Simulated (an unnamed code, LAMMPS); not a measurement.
# A ladder of settings on liquid Al at 1100 K (121 atoms), part 2 of 2

Aim: see how far forces, energy and pressure of liquid Al at 1100 K (121 atoms) move when the settings change, and what each change costs. A setting counts as converged where the r.m.s. difference of forces stays under 1 % of the r.m.s. force.

unnamed code; Kohn-Sham DFT, PBE, PAW (set soft_2), plane waves.

The cell: 121 Al. The starting topology of bonds comes from the classical model.

So far. Step 6 (Γ point alone): Forces differ from the reference by 106 meV/Å r.m.s., 13 % of their size, far over a tolerance of 1 %; the energy by -23 meV/atom and the pressure by -0.20 GPa. The setting is coarser than the default on purpose. Step 7 (Support functions low): Forces differ from the reference by 0.35 meV/Å r.m.s., 0.044 % of their size, well within a tolerance of 1 %; the energy by -0.59 meV/atom.

## Step 9: What the reference run shows (continued)

Valence density in the bc plane at fractional x = 0.348, with atoms of Al within 0.2 Å of it. It is the smooth field of the valence electrons, not physical close to the nuclei.

Values in e/Å³, 13 rows by 16 columns, each cell a mean:
```
0.11 0.16 0.19 0.17 0.12 0.17 0.17 0.11 0.15 0.19 0.16 0.18 0.18 0.10 0.20 0.20
0.16 0.17 0.14 0.14 0.13 0.17 0.18 0.20 0.18 0.20 0.19 0.19 0.16 0.15 0.14 0.15
0.17 0.14 0.07 0.06 0.08 0.13 0.16 0.19 0.14 0.14 0.19 0.18 0.13 0.11 0.09 0.11
0.17 0.12 0.06 0.05 0.07 0.16 0.24 0.21 0.14 0.11 0.15 0.17 0.14 0.18 0.13 0.15
0.12 0.08 0.06 0.08 0.13 0.18 0.21 0.20 0.15 0.15 0.18 0.17 0.13 0.18 0.15 0.15
0.12 0.09 0.13 0.17 0.26 0.20 0.13 0.16 0.11 0.13 0.15 0.15 0.16 0.18 0.21 0.19
0.09 0.09 0.16 0.17 0.23 0.19 0.15 0.12 0.10 0.11 0.16 0.17 0.17 0.14 0.15 0.13
0.05 0.12 0.18 0.20 0.21 0.15 0.18 0.17 0.15 0.14 0.17 0.19 0.14 0.07 0.04 0.04
0.07 0.15 0.17 0.22 0.20 0.11 0.19 0.17 0.19 0.19 0.20 0.20 0.14 0.06 0.03 0.03
0.09 0.16 0.18 0.17 0.19 0.22 0.19 0.20 0.28 0.24 0.23 0.21 0.16 0.11 0.07 0.07
0.21 0.19 0.19 0.20 0.12 0.19 0.19 0.17 0.21 0.21 0.20 0.16 0.14 0.19 0.25 0.18
0.24 0.23 0.21 0.22 0.15 0.15 0.11 0.10 0.11 0.16 0.15 0.18 0.16 0.20 0.27 0.19
0.18 0.18 0.14 0.15 0.17 0.12 0.11 0.14 0.17 0.18 0.16 0.20 0.19 0.18 0.18 0.16
```
Columns run along b (13.2 Å), rows up along c (13.2 Å). Atoms in or near the plane, at fractional coordinates: Al at (0.83, 0.96), Al at (0.04, 0.93), Al at (0.48, 0.96), Al at (0.28, 0.16), Al at (0.26, 0.93), Al at (0.76, 0.68), Al at (0.33, 0.36), Al at (0.38, 0.60).

Electrostatic potential energy in the bc plane at fractional x = 0.348, with atoms of Al within 0.2 Å of it. With pseudopotentials it is smooth inside the atoms' cores, unlike the true potential.

Values in eV, 13 rows by 16 columns, each cell a mean:
```
 -6  -7   4  -6  -7   0   1  -6  -7   5   6   6  -6  -6  -3   0
 -5  -2   6  -2  -6   3   5   0   3   2  -8   1   4   0   6   4
  5   6   9   9   8   5  -7  -4   7   6   0   4   7   8   9   8
  3   4   9  10   9   6  -5  -1   7   8   7  -4  -6   2   8   7
  8   9   9   8   7  -4  -6   4   5   1   5  -5  -6   1   7   6
  7   9   3  -5   1  -6  -7   2   7   5   7   6   6   7   0  -2
  9   9   2  -8   1   6   6   8   8   8   0  -4   5   7   5   5
  9   5   2   5  -1  -5   1   6   5   7   3  -1   6   9  10  10
  8  -7 -10   1  -4  -5  -3   7   6   2   4   5   5   9  10  10
  8   3   0   6   3   2   5   0   1  -7  -2   4   3   8   9   9
  3   4   5  -1  -6  -5   4  -2   2   4   3   6   7   5   0  -6
  2   2   4   2  -6  -3   8   8   8   2  -9  -5   6   5  -1  -7
  3   5   8   6   4   7   6  -3  -1   3  -5   0   2  -2   4   6
```
Columns run along b (13.2 Å; values clipped at the 3rd and 97th percentile), rows up along c (13.2 Å). Atoms in or near the plane, at fractional coordinates: Al at (0.83, 0.96), Al at (0.04, 0.93), Al at (0.48, 0.96), Al at (0.28, 0.16), Al at (0.26, 0.93), Al at (0.76, 0.68), Al at (0.33, 0.36), Al at (0.38, 0.60).

Löwdin charges run from -0.09 to +0.16 e, about a mean that is the spilled charge alone. Among metals such projection charges depend strongly on the orbitals used and are no measure of ionicity. Within 0.4 eV of the Fermi level the largest share is Al p (73 % of the projected weight).

## Step 10: Structure statistics

These statistics describe the geometry on which the runs were made.

Density 2.35 g/cm³, 19.03 Å³ an atom.

Pair distribution function in bins of 0.2 Å:

```
r (Å)  total
 2.10   0.03
 2.30   0.27
 2.50   1.19
 2.70   2.40
 2.90   2.34
 3.10   1.56
 3.30   0.97
 3.50   0.79
 3.70   0.68
 3.90   0.55
 4.10   0.69
 4.30   0.71
 4.50   1.00
 4.70   1.00
 4.90   1.18
 5.10   1.16
 5.30   1.15
 5.50   1.21
 5.70   1.09
 5.90   0.96
 6.10   0.92
 6.30   0.87
 6.50   0.94
```

Bonds by pair of elements; cutoffs follow the first minimum of g(r), held within bounds set by covalent radii, and pairs that aren't listed don't count as bonded:

```
pair A-B  cutoff (Å)  bonds  mean length (Å)  spread (Å)  shortest (Å)  B about A  A about B
   Al-Al        3.62    658             2.98       0.312          2.17       10.9       10.9
```

How many atoms have how many bonded neighbours:

```
element  mean  8  9  10  11  12  13
     Al  10.9  3  8  31  46  25   8
```

The first maximum of g(r) stands at about 2.8 Å. Counting bonds as in the table, 38 % of Al atoms have 11 bonded neighbours.

Local excerpt of 12 atoms (numbers count through the whole input) about Al54, which bears the longest force; x, y, z are measured from there.

```
atom      x      y      z  distance (Å)  bonds  Löwdin charge (e)     Fx     Fy  Fz (eV/Å)
Al54   0.00   0.00   0.00          0.00     11               0.05   3.81   2.40       0.32
Al32  -1.79  -1.23   0.03          2.17     10              -0.06  -3.67  -1.72      -0.11
Al97  -0.19  -1.52  -2.26          2.73     11               0.05  -1.39   0.36       0.07
Al38  -0.26   2.44  -1.24          2.75     10              -0.05  -3.18  -0.74       1.05
Al92  -1.27   2.22   1.54          2.98     11               0.10  -0.11  -0.73       0.04
Al94   1.31   0.95   2.52          2.99     12               0.06  -0.78  -0.71       0.68
 Al5   0.10  -3.04   0.67          3.12     11               0.03  -0.54   0.05      -0.53
 Al6   1.55  -1.85   2.21          3.27     10              -0.01   0.82   0.29      -0.40
Al46   3.39  -0.04  -0.04          3.39     13               0.07   0.13  -1.61      -2.12
Al39  -2.50   0.70  -2.24          3.43     11               0.07  -0.12  -0.34       0.49
Al53  -2.50   0.00   2.36          3.43     10              -0.01  -0.29   1.77       0.37
Al95   2.19  -1.99  -1.91          3.52     11               0.01   0.28  -0.93       1.15
```

The column of bonds counts only the pairs Al-Al within 3.62 Å; other neighbours, such as metal atoms beside each other in a compound, aren't counted, and periodic images can show an atom twice.

## Step 11: Outcome

| Quantity | Value |
| --- | --- |
| free energy per atom | -537.1894 eV/atom |
| pressure | 1.804 GPa |
| r.m.s. force component | 0.8048 eV/Å |
| wall time of the 5 DFT runs | 33 min |

What this shows: No finished run tests a higher cutoff or a denser k-mesh on its own, so convergence there is open, and in a cell without a clear gap sampling can be the largest error. Of the numerical variants, support functions low (0.044 %) stays within 1 % of the reference; cutoff 300 eV (1.5 %) and Γ point alone (13 %) lie over 1 %. The change to norm-conserving potentials (544 eV) moves the forces by 2.2 meV/Å r.m.s. (0.27 %). Differences between support functions and plane waves include what basis error the plane-wave run still has.

177 levels are partly filled, by over 2 % (on the run's k-points), as in a metal. Counting bonds as in the table, 38 % of Al atoms have 11 bonded neighbours.

Caveats: The force components of 0.80 eV/Å r.m.s. hold both thermal displacement and the mismatch between the potential that made the cell and DFT. The pressure of 1.8 GPa is that of one thermal frame, in which the classical model's bond lengths enter as well as the volume, without the kinetic term.

Measured cost of this study's runs, whether or not they are used above (Al, 121 atoms), on shared hosts:

| program | run | level | k-mesh | cutoff | hardware | wall time |
| --- | --- | --- | --- | --- | --- | --- |
| unnamed code | SCF and DOS | PBE | 2×2×2 | 420 eV | 4 threads of Arm Neoverse V1 | 5.3 min |
| unnamed code | SCF and DOS (altered settings) | PBE | 2×2×2 | 300 eV | 4 threads of Arm Neoverse V1 | 3.1 min |
| unnamed code | SCF and DOS | PBE | 2×2×2 | 544.2 eV | 4 threads of Arm Neoverse V1 | 23 min |
| unnamed code | SCF and DOS (altered settings) | PBE | 1×1×1 | 420 eV | 4 threads of Arm Neoverse V1 | 28 s |
| unnamed code | SCF | PBE, low-accuracy support functions | 2×2×2 | 420 eV | 4 threads of Arm Neoverse V1 | 76 s |

[Logs are printed without paths, hosts, clocks, repeated set-up lines and the standing remarks that a program may print on its own settings, such as how far it seeks lower states.]

[Hosts, paths, dates, database ids (printed as entryN), source tags and the programs' standing remarks are cut or masked in the printed files.]
